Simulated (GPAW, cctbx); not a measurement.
# What do these deviations say about the bonding?

BiAsS2O, P4/nmm (no. 129, origin choice 1), a = 3.8186 Å, b = 3.8186 Å, c = 13.3684 Å, α = 90.00°, β = 90.00°, γ = 90.00°.

| atom | mult. | x | y | z |
| --- | --- | --- | --- | --- |
| Bi1 | 2 | 0 | 1/2 | 0.4007 |
| As1 | 2 | 1/2 | 0 | 0.1261 |
| S1 | 2 | 1/2 | 0 | 0.2947 |
| S2 | 2 | 0 | 1/2 | 0.1090 |
| O1 | 2 | 1/2 | 1/2 | 1/2 |

The cell comes from substitution in a known structure type and wasn't matched to any measured phase.

Absolute values of the static structure factors of the conventional cell from DFT (PBE, GPAW) against free spherical atoms, in electrons:

```
hkl   d (Å)  free atoms  crystal
001  13.368       87.88    87.89
002   6.684       45.80    45.84
003   4.456        3.65     3.85
101   3.672       38.46    38.37
004   3.342      174.86   173.89
102   3.316      159.37   158.69
103   2.900      137.43   137.77
110   2.700      230.94   230.60
005   2.674       49.65    48.72
111   2.647       55.00    54.22
```

**Question.** Which way does charge move, and which reflections show it best?

Project each element's phase sum on the total phase. |F| rises if density moves to atoms that scatter in phase and falls if it moves to atoms that scatter against it; the rule is for low angles, since changes of shape take over beyond. Where all elements are in phase the terms compete, and the compactness of the donor's and the acceptor's density matters too.

| hkl | Bi in phase | As in phase | S in phase | O in phase | change (e) | (%) |
| --- | --- | --- | --- | --- | --- | --- |
| 001 | +1.6 | -1.4 | -1.0 | +2.0 | +0.01 | 0.0 |
| 002 | +0.6 | 0.0 | -1.3 | +2.0 | +0.04 | +0.1 |
| 003 | -0.6 | +1.4 | -0.6 | +2.0 | +0.20 | +5.4 |
| 101 | +1.2 | -1.4 | -0.7 | 0.0 | -0.08 | -0.2 |
| 004 | +1.6 | +2.0 | +1.0 | -2.0 | -0.97 | -0.6 |
| 102 | +1.9 | +2.0 | -3.0 | 0.0 | -0.68 | -0.4 |
| 103 | +1.9 | -1.4 | +3.1 | 0.0 | +0.34 | +0.2 |
| 110 | +2.0 | +2.0 | +4.0 | -2.0 | -0.34 | -0.1 |

Low-angle reflections that set elements apart and change by more than 0.05 e: 003, 101, 004, 102, 103 and 110 (001 and 002 hardly move and tell little). The signs fit a gain of density on S and O and a loss on Bi and As. The best witness is 003, +5.4 %, where O enters with +2.0. The real-space density agrees: Voronoi charges Bi +0.48, As +0.28, S -0.24, O -0.29 e. The shortest bond, As–S, has Δρ = +0.14 e/Å³ at its midpoint, a covalent bond charge.

Measured cost of the runs behind these results (BiAsS2O), on shared hosts:

| program | run | level | atoms | k-mesh | cutoff | hardware | wall time |
| --- | --- | --- | --- | --- | --- | --- | --- |
| GPAW | relaxation | PBE | 10 | 4×4×1 | 900 eV | 4 MPI ranks of Arm Neoverse N1 | 15 min |
| GPAW | SCF and density | PBE | 10 | 5×5×2 | 550 eV | 4 MPI ranks of Arm Neoverse N1 | 46 s |
| cctbx | structure factors | – | – | – | – | 1 thread of Arm Neoverse N1 | 0.44 s |

Each time is that of one step. Some steps read the files of earlier runs, which need not all be listed here.

[Outputs are excerpts: Python notices, other lines and further rows are left out; steps that failed or that the build refused (PBEsol, TPSS) are not shown.]

[Logs are printed without paths, hosts, clocks, repeated set-up lines and the standing remarks that a program may print on its own settings, such as how far it seeks lower states.]
